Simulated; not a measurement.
## What BiB (model cell, started as CsCl type) distorts into

Aim: this structure of BiB (model cell, started as CsCl type) is to be tested for unstable modes, and one is followed downhill.

Program: an electronic-structure code. Level of theory: DFT r2SCAN, scalar-relativistic, plane waves, PAW. Results are calculated unless marked as measured.

Report form: the programs' logs are mostly left out.

The structure was built from a prototype and need not be the compound's stable phase.

**1. The structure**

It takes space group Pm-3m (No. 221, cubic). Conventional cell: a = 3.349 Å, b = 3.349 Å, c = 3.349 Å, α = 90.00°, β = 90.00°, γ = 90.00°. B has 8 Bi at 2.90 Å nearest. Bi has 8 B at 2.90 Å nearest. Farther neighbours are not listed.

**2. Phonons on a q mesh**

The cell comes from relaxations at this level that are not shown. Stability and thermal properties need the whole zone. Linear response on a 4×4×4 q mesh gives force constants as far as a supercell of that size would.

Input file input.yaml:

```yaml
crystal:
  lattice:
    - [3.3489211864, 0.0, 0.0]
    - [0.0, 3.3489211864, 0.0]
    - [0.0, 0.0, 3.3489211864]
  atoms:
    - { symbol: B, position: [0.0, 0.0, 0.0] }
    - { symbol: Bi, position: [0.5, 0.5, 0.5] }
kpoints:
  mp_grid: { grid: [12, 12, 12] }
hamiltonian:
  xc: r2scan
scf:
  occupations: { method: methfessel_paxton, width: 0.2 }
output:
  eigenvalues: true
phonons:
  method: dfpt
  qmesh: [4, 4, 4]
  temperatures: { t_max: 1000, t_step: 50 }
  qpath:
    path:
      - [[0.0, 0.0, 0.0], [0.0, 0.5, 0.0], [0.5, 0.5, 0.0], [0.0, 0.0, 0.0], [0.5, 0.5, 0.5], [0.0, 0.5, 0.0]]
      - [[0.5, 0.5, 0.5], [0.5, 0.5, 0.0]]
    npoints: 10
```

Run with:

```console
dft run input.yaml --threads 4 --pin off --max-ram 7168MiB --backend cpu --events-out ev --progress --plain --runs-dir out
```

Elapsed: 22 min, on 4 threads of Arm Neoverse V1, shared host; peak memory 2.1 GiB.

This step gave:

```yaml
volume_per_atom: 18.78 Å³
gap_on_the_k_mesh: 0 eV
sum_rule_residual_before_enforcement: 2.25e-4 eV/Å²
lowest_frequency_on_the_path: -266.0 cm⁻¹
point_group: m-3m
highest_frequency_on_the_path_or_at_a_solved_wavevector: 244.4 cm⁻¹
highest_optical_mode_at_the_zone_centre_no_lo_to_term: -129.0 cm⁻¹
lowest_optical_zone_centre_mode: -129.0 cm⁻¹
lowest_mode_on_the_q_mesh_acoustic_modes_at_gamma_apart: -266.0 cm⁻¹
```

Frequencies (cm⁻¹) solved at each irreducible wavevector; negative means imaginary. Frequencies by wavevector, by row:

```
q in reciprocal lattice units  star  mode 1  mode 2  mode 3  mode 4  mode 5  mode 6
                        0 0 0     1    -129    -129    -129       0       0       0
                     0 0 0.25     6  -142.6  -142.6     -65   -24.3   -24.3    92.2
                     0 0 -0.5     3   -35.5   -35.5    74.9    74.9    85.5     114
                  0 0.25 0.25    12  -151.6    -147   -43.4   -42.1    62.3   105.2
                  0 0.25 -0.5    12    -155    -108   -54.2    15.3    56.8    83.8
                  0 -0.5 -0.5     3    -266    -206    -206     -74      87      87
               0.25 0.25 0.25     8  -120.8   -97.3   -97.3    61.8    61.8    79.8
               0.25 0.25 -0.5    12  -241.8   -92.3    49.5      56    87.2   120.4
               0.25 -0.5 -0.5     6  -162.6   -15.5    49.8    49.8    87.5    87.5
               -0.5 -0.5 -0.5     1    97.3    97.3    97.3   244.4   244.4   244.4
```

Interpolated from a 4×4×4 q mesh. The phonon branches at the labelled points (cm⁻¹):

```
    point  branch 1  branch 2  branch 3  branch 4  branch 5  branch 6
        Γ      -129      -129      -129         0         0         0
  halfway      -143      -143       -65       -24       -24        92
        X       -36       -36        75        75        86       114
  halfway      -155      -108       -54        15        57        84
        M      -266      -206      -206       -74        87        87
  halfway      -152      -147       -43       -42        62       105
        Γ      -129      -129      -129         0         0         0
  halfway      -121       -97       -97        62        62        80
        R        97        97        97       244       244       244
  halfway      -242       -92        50        56        87       120
        X       -36       -36        75        75        86       114
jump to R        97        97        97       244       244       244
  halfway      -163       -16        50        50        87        87
        M      -266      -206      -206       -74        87        87
```

Symmetry leaves 10 wavevectors to solve. The lowest mode among them, the acoustic zeros apart, lies at q = (0, -0.5, -0.5) and is imaginary, 266.0i cm⁻¹, so the energy falls along it.

**3. The mode frozen in, largest atomic shift 0 Å**

The mode followed lies at q = (0, -0.5, -0.5) with frequency 266.0i cm⁻¹, the softest among the wavevectors solved. At small amplitude the distorted cell has space group no. 129 by a symmetry search on the positions. The undistorted cell that holds it gives the zero of energy on the same k mesh.

System of this step: BiB (model cell, started as CsCl type). Symmetry: Pm-3m, No. 221, cubic system. The conventional cell has a = 3.349 Å, b = 3.349 Å, c = 3.349 Å, α = 90.00°, β = 90.00°, γ = 90.00°. B has 8 Bi at 2.90 Å nearest. Bi has 8 B at 2.90 Å nearest. Farther neighbours are not listed.

Input file input.yaml:

```yaml
crystal:
  lattice:
    - [-3.3489211864, 0.0, 0.0]
    - [0.0, -3.3489211864, -3.3489211864]
    - [0.0, -3.3489211864, 3.3489211864]
  atoms:
    - { symbol: B, position: [0.0, 0.0, 0.0] }
    - { symbol: B, position: [0.0, 0.5, 0.5] }
    - { symbol: Bi, position: [0.5, 0.0, 0.5] }
    - { symbol: Bi, position: [0.5, 0.5, 0.0] }
kpoints:
  mp_grid: { grid: [12, 10, 10] }
hamiltonian:
  xc: r2scan
scf:
  occupations: { method: methfessel_paxton, width: 0.2 }
output:
  forces: true
  stress: true
  eigenvalues: true
```

Elapsed: 10 s, on 4 threads; peak memory 0.68 GiB.

This step gave:

* pressure: 0.1649 GPa
* energy from the undistorted cell: 0 meV/atom

The run ends at a pressure of 0.16 GPa.

**4. The mode frozen in, largest atomic shift 0.6 Å**

The atoms are moved along the unstable eigenvector, the largest shift by 0.6 Å, with the cell fixed.

input.yaml, the sections that differ from step 3:

```yaml
crystal:
  lattice:
    - [-3.3489211864, 0.0, 0.0]
    - [0.0, -3.3489211864, -3.3489211864]
    - [0.0, -3.3489211864, 3.3489211864]
  atoms:
    - { symbol: B, position: [-0.1791621739, 0.0, 0.0] }
    - { symbol: B, position: [0.1791621739, 0.5, 0.5] }
    - { symbol: Bi, position: [0.5, 0.0, 0.5] }
    - { symbol: Bi, position: [0.5, 0.5, 0.0] }
# kpoints, hamiltonian, scf, output: as in step 3
```

Elapsed: 7.9 s, on 4 threads; peak memory 0.66 GiB.

Numbers from this step:

| Item | Value |
| --- | --- |
| pressure | 2.245 GPa |
| energy from the undistorted cell | -116.7 meV/atom |

The energy, extrapolated to zero smearing, is -116.73 meV/atom against the undistorted cell.

The run ends at a pressure of 2.25 GPa, with forces up to 0.36 eV/Å.

**5. Energy along the mode, all amplitudes (two of the runs are shown above)**

An imaginary frequency means negative curvature, so the energy should fall and then rise again as anharmonic terms take over.

This step gave:

| Quantity | Value |
| --- | --- |
| depth at the lowest point sampled | 116.7 meV/atom |
| largest atomic shift at that point | 0.6 Å |

The energy from the parent by largest atomic shift:

```
largest atomic shift (Å)  energy from the parent (meV/atom)
                   0.000                                  0
                   0.040                             -0.845
                   0.080                              -3.50
                   0.140                              -10.8
                   0.220                              -25.9
                   0.320                              -50.7
                   0.450                              -84.2
                   0.600                               -117
```

Displacement at unit largest shift by atom:

```
atom  x (Å)  y (Å)  z (Å)  size
  B1   1.00   0.00   0.00  1.00
  B2  -1.00   0.00   0.00  1.00
 Bi3   0.00   0.00   0.00  0.00
 Bi4   0.00   0.00   0.00  0.00
```

The lowest of the steps tried is the last one, at 0.6 Å, 117 meV/atom below the parent; the bottom of the well need not coincide with a step.

**6. Relaxing from the distorted cell**

Starting from the lowest point found, all atoms and the cell are let go, so that strain and other modes of the same symmetry can join in.

input.yaml, as its differences from that of step 4:

```diff
@@ -20 +20,6 @@
   eigenvalues: true
+relax:
+  adjacent_minimum: "off"
+  f_tol: 0.002
+  max_steps: 120
+  cell: { stress_tol: 0.03 }
```

It took 1.7 min on 4 threads; peak memory 0.75 GiB.

Step by step:

```
step  energy less that of the first step (eV)  largest force component (eV/Å)  pressure (GPa)  volume (Å³)
   1                                   0.0000                          0.3603            2.25        75.12
   2                                  -0.1477                          0.2934           -2.00        80.89
   3                                  -0.1937                          0.2104           -1.51        80.27
   4                                  -0.2291                          0.1340           -0.77        80.41
   5                                  -0.2620                          0.0394            0.37        80.69
   6                                  -0.2698                          0.0305           -0.15        81.96
   7                                  -0.2726                          0.0083            0.09        81.31
   8                                  -0.2727                          0.0010            0.02        81.33
   9                                  -0.2727                          0.0000            0.00        81.36
 10*                                  -0.2746                          0.0001            0.02        81.36
  11                                  -0.2746                          0.0001            0.00        81.38
 12*                                  -0.2746                          0.0001            0.00        81.38
```

Relaxation steps marked * repeat the geometry before them on a plane-wave basis chosen anew for their cell, so energy and pressure can jump there.

Forces are held to the 16 operations that the run works with; a distortion that breaks them can't arise in this run.

```
     cell as run  before  after  change
           a (Å)   3.349  3.204  -4.3 %
           b (Å)   4.736  5.040  +6.4 %
           c (Å)   4.736  5.040  +6.4 %
volume (Å³/atom)   18.78  20.35  +8.3 %
```

The atoms that moved most (Å, as changes of fractional coordinates times the final cell):

```
atom      dx     dy     dz  length
  B1   0.712  0.000  0.000   0.712
  B2  -0.712  0.000  0.000   0.712
```

The relaxed structure:

```cif
data_structure
_symmetry_space_group_name_H-M 'P 1'
_symmetry_Int_Tables_number 1
_cell_length_a 3.2043
_cell_length_b 5.0396
_cell_length_c 5.0396
_cell_angle_alpha 90.000
_cell_angle_beta 90.000
_cell_angle_gamma 90.000
_cell_volume 81.38
loop_
_atom_site_label
_atom_site_type_symbol
_atom_site_fract_x
_atom_site_fract_y
_atom_site_fract_z
_atom_site_occupancy
B1 B 0.59859 0.00000 0.00000 1
B2 B 0.40141 0.50000 0.50000 1
Bi3 Bi 0.50000 0.00000 0.50000 1
Bi4 Bi 0.50000 0.50000 0.00000 1
```

This step gave:

```yaml
pressure: 9.42e-4 GPa
volume_per_atom: 20.35 Å³
```

The distorted start has space group P4/nmm; the relaxation ends in P4/nmm.

**7. The new phase in its own primitive cell**

The relaxed structure is symmetrised, reduced to its primitive cell and relaxed tightly, as its phonons need.

input.yaml, the sections that differ from step 6:

```yaml
crystal:
  lattice:
    - [5.0396396139, 0.0, 0.0]
    - [0.0, 5.0396396139, 0.0]
    - [0.0, 0.0, 3.2042713207]
  atoms:
    - { symbol: B, position: [0.0, 0.5, 0.5985937905] }
    - { symbol: B, position: [0.5, 0.0, 0.4014062095] }
    - { symbol: Bi, position: [0.0, 0.0, 0.5] }
    - { symbol: Bi, position: [0.5, 0.5, 0.5] }
kpoints:
  mp_grid: { grid: [8, 8, 14] }
relax:
  adjacent_minimum: "off"
  f_tol: 0.001
  max_steps: 60
  cell: { stress_tol: 0.01 }
# hamiltonian, scf, output: as in step 6
```

Elapsed: 43 s, on 4 threads; peak memory 0.73 GiB.

The steps of the relaxation:

```
step  energy less that of the first step (eV)  largest force component (eV/Å)  pressure (GPa)  volume (Å³)
   1                                   0.0000                          0.0157            0.17        81.38
   2                                  -0.0030                          0.0040            0.21        80.68
   3                                  -0.0036                          0.0026           -0.23        81.42
   4                                  -0.0038                          0.0019            0.05        81.06
   5                                  -0.0038                          0.0000            0.00        81.10
  6*                                  -0.0038                          0.0000            0.00        81.10
```

Relaxation steps marked * repeat the geometry before them on a plane-wave basis chosen anew for their cell, so energy and pressure can jump there.

Forces are held to the 16 operations that the run works with; a distortion that breaks them can't arise in this run.

```
conventional cell, symmetrised  before  after  change
                         a (Å)   5.040  5.062  +0.4 %
                         b (Å)   5.040  5.062  +0.4 %
                         c (Å)   3.204  3.166  -1.2 %
              volume (Å³/atom)   20.35  20.28  -0.3 %
```

Final coordinates:

```xyz
4
Lattice="5.0616 0.0000 0.0000 0.0000 5.0616 0.0000 0.0000 0.0000 3.1657" Properties=species:S:1:pos:R:3 pbc="T T T"
B     0.0000    2.5308    1.9028
B     2.5308    0.0000    1.2628
Bi    0.0000    0.0000    1.5828
Bi    2.5308    2.5308    1.5828
```

Numbers from this step:

```
pressure        : -0.001940 GPa
volume per atom : 20.28 Å³
```

The largest force component left is 0.028 meV/Å and the pressure is -0.002 GPa, within the tolerances set. The cell now holds 20.28 Å³/atom.

**8. Modes of the new phase, k-mesh 8×8×14**

A relaxed structure may still be a saddle point, so its zone-centre modes are computed. No field response is asked, since the mesh shows no gap.

input.yaml, the sections that differ from step 7:

```yaml
crystal:
  lattice:
    - [5.0616105789, 0.0, 0.0]
    - [0.0, 5.0616105789, 0.0]
    - [0.0, 0.0, 3.1656577804]
  atoms:
    - { symbol: B, position: [0.0, 0.5, 0.6010847982] }
    - { symbol: B, position: [0.5, 0.0, 0.3989152018] }
    - { symbol: Bi, position: [0.0, 0.0, 0.5] }
    - { symbol: Bi, position: [0.5, 0.5, 0.5] }
output:
  eigenvalues: true
phonons:
  method: dfpt
# kpoints, hamiltonian, scf: as in step 7
# relax: removed
```

It took 5.2 min on 4 threads; peak memory 3.3 GiB.

This step gave:

```yaml
sum_rule_residual_before_enforcement: 1.72e-4 eV/Å²
point_group: 4/mmm
highest_optical_mode_at_the_zone_centre_no_lo_to_term: 311.3 cm⁻¹
lowest_optical_zone_centre_mode: -32.92 cm⁻¹
```

Patterns of degenerate modes are one choice out of their space. The modes at Γ (shares of kinetic energy by element, %) (negative means imaginary):

```
mode  frequency (cm⁻¹)  symmetry  B %  Bi %
   1             -32.9       B1g    0   100
   2             -32.8       A1g  100     0
   3               0.0  acoustic    5    95
   4               0.0  acoustic    5    95
   5               0.0  acoustic    5    95
   6              96.0        Eg    2    98
   7              96.0        Eg    2    98
   8             127.2       A2u   95     5
   9             303.9        Eu   95     5
  10             303.9        Eu   95     5
  11             311.3        Eg   98     2
  12             311.3        Eg   98     2
```

Displacements in mode 1 (-32.9 cm⁻¹), the largest set to 1:
```
B1   0.00  0.00  0.00
B2   0.00  0.00  0.00
Bi3  0.00  0.00 -1.00
Bi4  0.00  0.00  1.00
```

Displacements in mode 8 (127.2 cm⁻¹), the largest set to 1:
```
B1   0.00  0.00  1.00
B2   0.00  0.00  1.00
Bi3  0.00  0.00 -0.05
Bi4  0.00  0.00 -0.05
```

Before it was imposed, the acoustic sum rule was missed by 1.7e-4 eV/Å². Small misses are needed for a sound result but don't prove that mesh and cutoff are converged. The lowest optical mode is imaginary, 32.9i cm⁻¹, so the energy falls along it.

**9. Summary of results**

| Quantity | Value |
| --- | --- |
| unstable mode of the parent | q = (0, -0.5, -0.5), 266i cm⁻¹ |
| depth at the lowest point sampled | 117 meV/atom |
| largest atomic shift at that point | 0.6 Å |
| space group reached (within 0.01 Å) | P4/nmm |
| energy gained over the parent (first relaxation, on the mesh of the frozen mode) | 186 meV/atom |
| volume per atom, phase reached | 20.3 Å³ |
| lowest optical zone-centre mode, phase reached | -32.9 cm⁻¹ |
| highest optical mode at the zone centre (no LO-TO term), phase reached | 311 cm⁻¹ |

**Reading.** Along this mode the structure falls into P4/nmm, 186 meV/atom below the parent. At the parent's cell the well is 116.7 meV/atom deep on the steps tried, with its lowest point at a shift of 0.6 Å. That is the last step tried, so the steps alone don't bracket the bottom of the well. Relaxing atoms and cell changes the gain by +68.97 meV/atom against the lowest step (energies at zero smearing). The new phase still has an imaginary mode at the zone centre of its cell, so it is a saddle point on the way to a lower structure. Of the 2 patterns followed to their end from this parent, this one ends 528 meV/atom above the lowest, Cmcm. Each path keeps the symmetry of its pattern, so a lower phase may lie along a pattern not tried. With no gap, or one that is small against the smearing, the frequencies hang on the k mesh and the smearing, most of all near Kohn anomalies. Spin-orbit coupling is left out, which can matter for the heavy elements here. A phonon run warned that its eigensolver left some bands unconverged in a pass. The starting cell was built on a prototype and not taken from a measurement, so the phase need not exist.

[Logs are printed without paths, hosts, clocks, repeated set-up lines and the standing remarks that a program may print on its own settings, such as how far it seeks lower states.]

[Hosts, paths, dates, database ids (printed as entryN), source tags and the programs' standing remarks are cut or masked in the printed files.]
